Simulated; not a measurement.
# Quasiparticle gap of ZrSe2 (2H monolayer), part 2 of 2

Aim: the quasiparticle gap of ZrSe2 (2H monolayer), starting from PBE.

PBE, then G0W0 on it, plane waves, PAW. Known limits of the many-body steps: finite bands, screening cutoff and k mesh; no spin-orbit coupling in G0W0; screening cutoff under 40 eV in some runs; crude mesh.

So far. Step 3 (Bands along the symmetry lines): Over mesh and path the gap is 0.796 eV, from k = (0.100, 0.100, 0.000) to k = (0.400, 0.000, 0.000). The least direct gap found is 1.096 eV, at k = (0.167, 0.167, 0.000). On the 6×6×1 mesh alone the same run gives 0.909 eV, so that mesh misses an edge of PBE: 0.909 − 0.796 = +0.113 eV.

In doubt: masses and optical values from hybrid runs of this build are listed as unsure (in some of the runs), which bears on the screening that GW takes from such a start.

**4. G0W0 on the 6×6×1 mesh**

G0W0 replaces the xc potential by a self-energy built once from the orbitals of the start. Levels are corrected in the window of bands that the input names, at points of the mesh.

This step: G0W0 on PBE, plane waves, PAW; PAW set soft_1.

Input file input.yaml:

```yaml
crystal:
  lattice:
    - [3.706453634, 0.0, 0.0]
    - [-1.853226817, 3.209883005, 0.0]
    - [0.0, 0.0, 29.9]
  atoms:
    - { symbol: Zr, position: [0.3333333333, 0.6666666667, 0.5] }
    - { symbol: Se, position: [0.6666666667, 0.3333333333, 0.5564375631] }
    - { symbol: Se, position: [0.6666666667, 0.3333333333, 0.4435624369] }
  periodic: [true, true, false]
kpoints:
  mp_grid: { grid: [6, 6, 1] }
hamiltonian:
  xc: pbe
  pseudopotentials: { kind: paw, paw: { folder: soft_1 } }
scf:
  occupations: { method: fixed }
  convergence: { dr2_threshold: 1.0e-10 }
gw:
  n_empty_bands: 689
  ecut_chi: 90.0
  qp_bands: [v2, c2]
  qp_kpoints: band_edges
  screening: { model: contour_deformation }
```

Launch:

```
$ dft run input.yaml --threads 4 --pin off --max-ram 17510MiB --backend cpu --events-out ev --progress --plain --runs-dir out
```

Numbers of over 12 decimals in the logs are rounded to 6 here.

Log:

```text
[...]
Crystal: 3 atoms, lattice volume = 355.729 Å³
Basis set: ecut = 420 eV, 6999 PW (Γ)
Bands: 27, of which v1, the nominal top of the filled ones, is band 22 counted from 1 (21 counted from 0)
Symmetry: 12 space group operations
[...]
k-points: 7 of 36 (time reversal used)
[...]
SCF iter   1: F=—  HF=-15126.157379 eV  |F-HF|=—  |Δ(HF+E_count)|=         —  Δρ=1.79e-2  dr2=1.84e0  ethr=3.10e-3  ⟨swp⟩=6.7  Hψ=811  notcnv=0  defer=17
[...]
SCF iter  10: F=-15125.675146 eV  HF=-15125.675146 eV  |F-HF|=7.28e-12  |Δ(HF+E_count)|=  6.49e-10  Δρ=1.22e-7  dr2=4.59e-11  ethr=1.00e-12  ⟨swp⟩=14.7  Hψ=1250  notcnv=0
SCF 1 converged in 10 iterations: F = -15125.675146 eV  dr2 = 4.59e-11
[...]
G₀W₀ screening: q 1/7
[... further progress lines ...]
SCF converged after 10 iterations
Free energy (F): -15125.675146 eV
[...]
Internal energy: -15125.675146 eV  (E = F + TS)
E sigma→0 (E₀):  -15125.675146 eV
Fermi energy:    -6.379630 eV
[...]
--- Band table (eV; the first three rows and the last of 7) ---
  k-point 0: bands = [... 18 lower, -7.4941, -6.6792, -6.6005, -6.6005, -4.2904, -2.7577, -2.7577, -2.6269, ... 1 higher]
  k-point 1: bands = [... 18 lower, -7.5619, -7.2826, -7.0139, -6.3894, -4.7493, -2.8734, -2.8368, -2.8150, ... 1 higher]
  k-point 2: bands = [... 18 lower, -8.6399, -7.6270, -6.8846, -6.6374, -5.4704, -2.9098, -2.6156, -2.2529, ... 1 higher]
  k-point 6: bands = [... 18 lower, -8.7589, -8.5637, -7.7991, -6.9170, -4.8087, -3.5149, -1.8068, -1.7623, ... 1 higher]
--- G₀W₀: contour deformation, 7 samples at zero and on the imaginary axis and 2 off it, 36 q-points, 689 empty bands' worth ---
  eigenvalues of the whole cell's RPA ε∞ on this k-mesh (on a slab, of 1 + 4πα/V) = 1.1783, 3.2825, 3.2825; static W/v taken at q = 0 is 0.507353
  bands read: the sum over 711 bands ends inside a degenerate multiplet in 1 slot, whose members it reads at an even weight; the widest, k=0: bands 711 to 712 (counted from 1) at 1/2 each
  gw.qp_kpoints: band_edges: 7 of 7 stored k-points solved, in 1 pass; an edge of the gap read off the rows below is read off those points alone
    ik  band        ε_KS         Σx   Σc(E_QP)       V_xc       Z   E_QP_lin       E_QP  E_QP is
     0    21     -6.6005   -17.6390     1.2985   -15.8839  0.6941    -7.0718    -7.0571  root
     0    22     -6.6005   -17.6390     1.2985   -15.8839  0.6941    -7.0718    -7.0571  root
     0    23     -4.2904    -9.5378    -4.9174   -14.9806  0.6718    -3.7353    -3.7650  root
     0    24     -2.7577   -11.7727    -4.1366   -16.5323  0.7005    -2.1006    -2.1347  root
     1    21     -7.0139   -17.5633     1.5259   -15.5674  0.6829    -7.5028    -7.4838  root
     1    22     -6.3894   -16.7815     1.7784   -14.3670  0.6957    -7.0623    -7.0256  root
     1    23     -4.7493    -9.8217    -4.6888   -15.0466  0.6824    -4.1867    -4.2132  root
     1    24     -2.8734   -11.0481    -4.2162   -15.9109  0.7102    -2.1908    -2.2268  root
     2    21     -6.8846   -17.2962     1.5571   -15.1894  0.6882    -7.4605    -7.4342  root
     2    22     -6.6374   -17.0443     1.8731   -14.5621  0.6854    -7.2799    -7.2465  root
     2    23     -5.4704    -9.1999    -4.2342   -13.9171  0.7027    -4.9707    -4.9874  root
     2    24     -2.9098   -11.0285    -5.3493   -17.0566  0.6872    -2.1914    -2.2310  root
     3    21     -6.7249   -17.2930     1.8973   -14.8084  0.6814    -7.3428    -7.3122  root
     3    22     -6.7132   -17.3833     1.6718   -15.1333  0.6932    -7.3221    -7.2913  root
     3    23     -5.4583    -9.1356    -3.8663   -13.3988  0.7050    -5.0510    -5.0614  root
     3    24     -2.7820   -11.2413    -5.8455   -17.8060  0.6885    -1.9948    -2.0628  root
     4    21     -7.2362   -16.9710     1.6746   -14.7354  0.6751    -7.8187    -7.7972  root
     4    22     -6.3796   -17.2125     1.7985   -14.7971  0.6936    -7.0299    -6.9966  root
     4    23     -5.2837    -9.7121    -4.4581   -14.7110  0.6964    -4.7210    -4.7429  root
     4    24     -3.0404   -10.1071    -4.8916   -15.6037  0.7028    -2.4072    -2.4353  root
     5    21     -7.5731   -16.5066     1.9172   -13.9920  0.6746    -8.1964    -8.1704  root
     5    22     -6.7007   -17.4083     1.8922   -14.9303  0.6826    -7.3167    -7.2864  root
     5    23     -5.2584    -9.7228    -4.2931   -14.5167  0.6978    -4.7394    -4.7576  root
     5    24     -2.8942   -10.4342    -5.8131   -16.9061  0.6881    -2.1953    -2.2354  root
     6    21     -7.7991   -16.9330     2.4053   -13.8988  0.6431    -8.4299    -8.4281  root
     6    22     -6.9170   -17.6494     1.9463   -15.1524  0.6736    -7.4960    -7.4676  root
     6    23     -4.8087    -9.9179    -4.7070   -15.1664  0.6835    -4.2398    -4.2672  root
     6    24     -3.5149    -9.7617    -5.7479   -16.1621  0.7487    -2.8456    -2.8625  root
```

It took 11 min on 4 threads of Arm Neoverse V2, shared host; peak memory 8.7 GiB; 41 min of CPU time.

Numbers from this step:

- bands summed: 711
- plane waves in the screening matrix: 665
- q-points in the mesh: 36
- G0W0 gap over the corrected points: 1.935 eV
- k of the valence top: 0.1667, 0.1667, 0
- k of the conduction bottom: 0, -0.5, 0
- starting gap on the mesh: 0.9092 eV
- Z at the valence top: 0.6936
- Z at the conduction bottom: 0.7050
- least direct G0W0 gap over the corrected points: 2.230 eV

Over all 7 irreducible mesh points the G0W0 gap is 1.935 eV, from k = (0.167, 0.167, 0.000) to k = (0.000, -0.500, 0.000). The PBE gap of this run on the mesh is 0.909 eV. Other states bound it: the two that bound the G0W0 gap lie 0.921 eV apart in PBE, so state for state the correction is 1.935 − 0.921 = +1.014 eV, while gap against gap it is 1.935 − 0.909 = +1.026 eV.

Labels follow the order of the start: v1 is the top filled band, c1 the lowest empty one; levels that stay degenerate share a row, the window can cut a multiplet, doubted levels are not marked in this list, bands outside the window were not corrected, and the list may be a part of the corrected levels. Levels before and after the correction, in eV, zero at the valence-band top of each column:

```tsv
	conduction bottom	valence top
Kohn-Sham	0.91	0.00
G0W0	1.94	0.00
```

```tsv
	level	occupation	energy (eV)
Kohn-Sham	(0 -0.5 0) v2	2	-0.345
Kohn-Sham	(0 -0.5 0) v1	2	-0.334
Kohn-Sham	(0 -0.5 0) c1	0	0.921
Kohn-Sham	(0 -0.5 0) c2	0	3.598
Kohn-Sham	(0.167 0.167 0) v2	2	-0.857
Kohn-Sham	(0.167 0.167 0) v1	2	0.000
Kohn-Sham	(0.167 0.167 0) c1	0	1.096
Kohn-Sham	(0.167 0.167 0) c2	0	3.339
G0W0	(0 -0.5 0) v2	2	-0.316
G0W0	(0 -0.5 0) v1	2	-0.295
G0W0	(0 -0.5 0) c1	0	1.935
G0W0	(0 -0.5 0) c2	0	4.934
G0W0	(0.167 0.167 0) v2	2	-0.801
G0W0	(0.167 0.167 0) v1	2	0.000
G0W0	(0.167 0.167 0) c1	0	2.254
G0W0	(0.167 0.167 0) c2	0	4.561
```

The parts of the quasiparticle energy for the two states that bound the G0W0 gap, in eV on the run's own scale (QP = start + Σx + Σc − Vxc, with Σc at the quasiparticle energy):

```tsv
edge	k	band	start	Σx	Σc	Vxc	Z	QP
valence top	(0.167, 0.167, 0.000)	22	−6.380	−17.212	1.798	−14.797	0.694	−6.997
conduction bottom	(0.000, -0.500, 0.000)	23	−5.458	−9.136	−3.866	−13.399	0.705	−5.061
```

**5. Spin-orbit coupling**

This run has two-component orbitals with spin-orbit coupling.

This step: DFT, PBE with spin-orbit coupling, plane waves, PAW; PAW set soft_1.

Input file input.yaml:

```yaml
crystal:
  lattice:
    - [3.706453634, 0.0, 0.0]
    - [-1.853226817, 3.209883005, 0.0]
    - [0.0, 0.0, 29.9]
  atoms:
    - { symbol: Zr, position: [0.3333333333, 0.6666666667, 0.5] }
    - { symbol: Se, position: [0.6666666667, 0.3333333333, 0.5564375631] }
    - { symbol: Se, position: [0.6666666667, 0.3333333333, 0.4435624369] }
  periodic: [true, true, false]
kpoints:
  mp_grid: { grid: [9, 9, 1] }
  band_path:
    path:
      - [0, 0, 0]
      - [0.5, 0, 0]
      - [0.3333333333333, 0.3333333333333, 0]
      - [0, 0, 0]
    npoints: 10
hamiltonian:
  xc: pbe
  pseudopotentials: { kind: paw_fr, paw: { folder: soft_1 } }
scf:
  occupations: { method: fermi_dirac, width: 0.02 }
  n_extra_bands: 10
magnetization:
  noncollinear: true
  spin_orbit: true
output:
  eigenvalues: true
  forces: true
  stress: true
```

Log:

```text
[...]
non-collinear run that drives no moment, with spin-orbit: no starting moment large enough to seed its density (crystal.atoms[].spin), no starting occupations that ask for one, no magnetisation constraint and no magnetic field, so the semilocal B_xc is pinned to zero
Crystal: 3 atoms, lattice volume = 355.729 Å³
Basis set: ecut = 420 eV, 6999 PW (Γ), exchange–correlation on 50×50×400 points (8 copies of the dense FFT grid, shifted against one another)
Bands: 54, of which v1, the nominal top of the filled ones, is band 44 counted from 1 (43 counted from 0)
Symmetry: 12 space group operations + 12 with time reversal
[...]
k-points: 12 of 81 (time reversal used)
Projection manifold: j_resolved (fully-relativistic pseudo-atomic orbitals)
[...]
SCF iter   1: F=—  HF=-15127.342996 eV  |F-HF|=—  |Δ(HF+E_count)|=         —  Δρ=1.79e-2  dr2=1.83e0  dr2_m=0.00e0 (ungated)  ethr=3.10e-3  |M|=0.00e0 ∫|m|=0.00e0 μB  |m|>n=0.0e0 m-floor=0.0e0 τ_xc=0.0e0  β_m=0.30  ⟨swp⟩=11.2  Hψ=3935  notcnv=0
[...]
spin=Noncollinear: Resta preconditioning applied to the charge; magnetization (m_x, m_y, m_z) channels mix plain (no charge-response kernel on spin).
SCF iter   2: F=—  HF=-15126.964457 eV  |F-HF|=—  |Δ(HF+E_count)|=   3.79e-1  Δρ=1.01e-2  dr2=4.87e-1  dr2_m=0.00e0 (ungated)  ethr=3.10e-3  |M|=0.00e0 ∫|m|=0.00e0 μB  |m|>n=0.0e0 m-floor=0.0e0 τ_xc=0.0e0  β_m=0.40  ⟨swp⟩=3.6  Hψ=1112  notcnv=0  defer=38
[...]
SCF iter   9: F=-15126.866641 eV  HF=-15126.866641 eV  |F-HF|=5.62e-10  |Δ(HF+E_count)|=   1.89e-9  Δρ=1.33e-6  dr2=4.68e-9  dr2_m=0.00e0 (ungated)  ethr=2.27e-10  |M|=0.00e0 ∫|m|=0.00e0 μB  |m|>n=0.0e0 m-floor=0.0e0 τ_xc=0.0e0  ⟨swp⟩=16.8  Hψ=3819  notcnv=0
SCF 1 converged in 9 iterations: F = -15126.866641 eV  dr2 = 4.68e-9
[...]
SCF converged after 9 iterations
Magnetization: |M| = 0.0000 μB,  M = (+0.0000, +0.0000, +0.0000) μB
Absolute magnetization: 0.0000 μB (∫|m|)
  site 0: m = (+0.0000, +0.0000, +0.0000) μB, |m| = 0.0000 μB  (R = 1.12 Å)
  site 1: m = (+0.0000, +0.0000, +0.0000) μB, |m| = 0.0000 μB  (R = 1.12 Å)
  site 2: m = (+0.0000, +0.0000, +0.0000) μB, |m| = 0.0000 μB  (R = 1.12 Å)
Free energy (F): -15126.866641 eV
[...]
Internal energy: -15126.866641 eV  (E = F + TS)
E sigma→0 (E₀):  -15126.866641 eV
Fermi energy:    -5.873386 eV
[...]
--- Forces (eV/Å), atoms counted from 1 ---
  atom   1  Zr     0.00000000    -0.00000000    -0.00000000
  atom   2  Se     0.00000000    -0.00000000     0.01033250
  atom   3  Se     0.00000000    -0.00000000    -0.01033250
  max |Σ_I F_I| component: 8.85e-17 eV/Å
--- 2D stress c σ (N/m, compression-positive) ---
       -0.048510       0.000000       0.000000
       -0.000000      -0.048510       0.000000
        0.000000       0.000000       0.000000
  P = ½ c Tr σ = -0.0485 N/m
--- Band table (eV; the first three rows and the last of 12) ---
  k-point 0: bands = [... 40 lower, -6.6616, -6.6616, -6.4896, -6.4896, -4.2798, -4.2798, -2.8258, -2.8258, ... 6 higher]
  k-point 1: bands = [... 40 lower, -6.8016, -6.8016, -6.3552, -6.3552, -4.4855, -4.4855, -2.8956, -2.8956, ... 6 higher]
  k-point 2: bands = [... 40 lower, -7.1585, -7.1585, -6.4521, -6.4521, -5.0369, -5.0369, -2.8881, -2.8881, ... 6 higher]
  k-point 11: bands = [... 40 lower, -7.8915, -7.6930, -6.9172, -6.9065, -4.8614, -4.7367, -3.5119, -3.5017, ... 6 higher]
```

The job ended after 34 s (4 threads; peak memory 1.7 GiB).

Numbers from this step:

```
filled bands                    : 44
gap                             : 0.7462 eV
valence top at                  : k = (0.111, 0.111, 0.000)
conduction bottom at            : k = (0.400, 0.000, 0.000)
least direct gap                : 1.027 eV
cell height                     : 29.9 Å
thickness between outer atoms   : 3.375 Å
ionisation potential (top face) : 6.249 eV
electron affinity (top face)    : 5.503 eV
```

Over mesh and path the gap is 0.746 eV, from k = (0.111, 0.111, 0.000) to k = (0.400, 0.000, 0.000). The least direct gap found is 1.027 eV, at k = (0.167, 0.167, 0.000). On the 9×9×1 mesh alone the same run gives 0.774 eV, so that mesh misses an edge of PBE+SOC: 0.774 − 0.746 = +0.028 eV. PBE+SOC against PBE: 0.746 − 0.796 = −0.050 eV. The runs also differ in mesh (6×6×1 and 9×9×1), and the valence top lies at another k point, so how much of this comes from spin-orbit coupling alone is not known.

**6. The runs together**

Each gap is the least one over the points named; times are wall times on shared hosts, not benchmarks. A G0W0 time includes the run's own self-consistent start. Rows marked * are further runs, not shown as steps, whose inputs differ from the G0W0 step on the same start in the columns given; solver thresholds can differ too.

```tsv
level	mesh	files, cutoff	bands summed, screening	points	gap (eV)	valence top	conduction bottom	least direct gap (eV)	time
PBE	6×6×1	soft_1 PAW, 420 eV	-	mesh and path	0.796	(0.100, 0.100, 0.000)	(0.400, 0.000, 0.000)	1.096	3.9 s
PBE+SOC	9×9×1	soft_1 PAW, 420 eV	-	mesh and path	0.746	(0.111, 0.111, 0.000)	(0.400, 0.000, 0.000)	1.027	34 s
G0W0@PBE*	6×6×1	soft_1 PAW, 420 eV	135, 27 eV	all 7 irreducible mesh points	1.818	Γ	(0.000, -0.500, 0.000)	2.114	25 s
G0W0@PBE*	6×6×1	soft_1 PAW, 420 eV	342, 54 eV	all 7 irreducible mesh points	1.854	(0.167, 0.167, 0.000)	(0.000, -0.500, 0.000)	2.146	2 min
G0W0@PBE	6×6×1	soft_1 PAW, 420 eV	711, 90 eV	all 7 irreducible mesh points	1.935	(0.167, 0.167, 0.000)	(0.000, -0.500, 0.000)	2.230	11 min
G0W0@PBE*	9×9×1	soft_1 PAW, 420 eV	342, 54 eV	all 12 irreducible mesh points	1.825	(0.111, 0.111, 0.000)	(0.000, 0.444, 0.000)	2.185	7.1 min
G0W0@PBE*	3×3×1	soft_1 PAW, 420 eV	342, 54 eV	all 3 irreducible mesh points	1.787	Γ	(0.000, 0.333, 0.000)	1.978	29 s
```

**7. What came out**

```yaml
pbe_gap_over_mesh_and_path: 0.796 eV, from k = (0.100, 0.100, 0.000) to k = (0.400, 0.000, 0.000)
g0w0_pbe_gap_over_all_7_irreducible_mesh_points: 1.935 eV, from k = (0.167, 0.167, 0.000) to k = (0.000, -0.500, 0.000)
pbe_soc_gap_over_mesh_and_path: 0.746 eV
gw_settings: 6×6×1 mesh, 689 empty bands, screening to 90 eV, PAW set soft_1 files
known_limits: finite bands, screening cutoff and k mesh; no spin-orbit coupling in G0W0; screening cutoff under 40 eV in some runs; crude mesh
```

What this shows: Over all 7 irreducible mesh points the G0W0 gap is 1.935 eV, from k = (0.167, 0.167, 0.000) to k = (0.000, -0.500, 0.000). The PBE gap of this run on the mesh is 0.909 eV. Other states bound it: the two that bound the G0W0 gap lie 0.921 eV apart in PBE, so state for state the correction is 1.935 − 0.921 = +1.014 eV, while gap against gap it is 1.935 − 0.909 = +1.026 eV. The valence state moves by −6.997 − (−6.380) = −0.617 eV and the conduction state by −5.061 − (−5.458) = +0.397 eV, on the run's own scale; how far single levels stand from their limit in bands is not shown. Over mesh and path, PBE puts the valence top at k = (0.100, 0.100, 0.000) and conduction bottom at k = (0.400, 0.000, 0.000), where no G0W0 correction was computed. The G0W0 gap over the whole zone is therefore not known from this run; at its settings it can only be equal to or under the 1.935 eV found, and no correction is carried over from another point. For the start itself the gap is 0.796 eV over mesh and path and 0.909 eV on the mesh of the G0W0 run. From 135 bands and 27 eV to 711 bands and 90 eV the gap moves by 1.935 − 1.818 = +0.117 eV (rung by rung 1.818, 1.854, 1.935 eV); bands and screening cutoff rise together, so their parts are not told apart. The states that bound the gap change along the series, so no limit is drawn and it is not known. With the 9×9×1 mesh in place of the 6×6×1 mesh and all else as in the G0W0@PBE row with 342 bands, the gap differs by 1.825 − 1.854 = −0.029 eV, and that of the start by 0.824 − 0.909 = −0.085 eV; an edge lies at another k point, so this need not be the shift of one pair of states. With the 3×3×1 mesh in place of the 6×6×1 mesh and all else as in the G0W0@PBE row with 342 bands, the gap differs by 1.787 − 1.854 = −0.067 eV, and that of the start by 1.145 − 0.909 = +0.236 eV; an edge lies at another k point, so this need not be the shift of one pair of states. G0W0 on other starts in this series, not shown as steps and not all at these settings: 2.269 eV on HSE06 (6×6×1, soft_1 PAW, 342 bands, 54 eV). PBE+SOC against PBE: 0.746 − 0.796 = −0.050 eV. The runs also differ in mesh (6×6×1 and 9×9×1), and the valence top lies at another k point, so how much of this comes from spin-orbit coupling alone is not known. What spin-orbit coupling does to the G0W0 levels was not computed, so no sum with the G0W0 gap is formed. The G0W0 runs are scalar-relativistic. G0W0 is shown with one set of atomic data (soft_1 PAW), so the error from the files is not known here. A screening cutoff under 40 eV is crude: G0W0@PBE with 135 bands at 27 eV. The 3×3×1 mesh is crude for this cell: the images of its supercell lie only 11 Å apart. Failed or unusable runs on PBE in this series, left out of the table: G0W0@PBE (6×6×1 mesh, soft_1 PAW files, 420 eV, 1267 empty bands) reached its time limit after 25 min.

[Paths, hosts, dates, memory and timing lines, banners, echoed tables and standing remarks are left out of the program output.]

[Logs are printed without paths, hosts, clocks, repeated set-up lines and the standing remarks that a program may print on its own settings, such as how far it seeks lower states.]

[Runs of the session that timed out or met a known fault of the program may be left out.]

[Cells called generated may have been cut or substituted from an entry of the Crystallography Open Database or the Materials Project.]

[Hosts, paths, dates, database ids (printed as entryN), source tags and the programs' standing remarks are cut or masked in the printed files.]
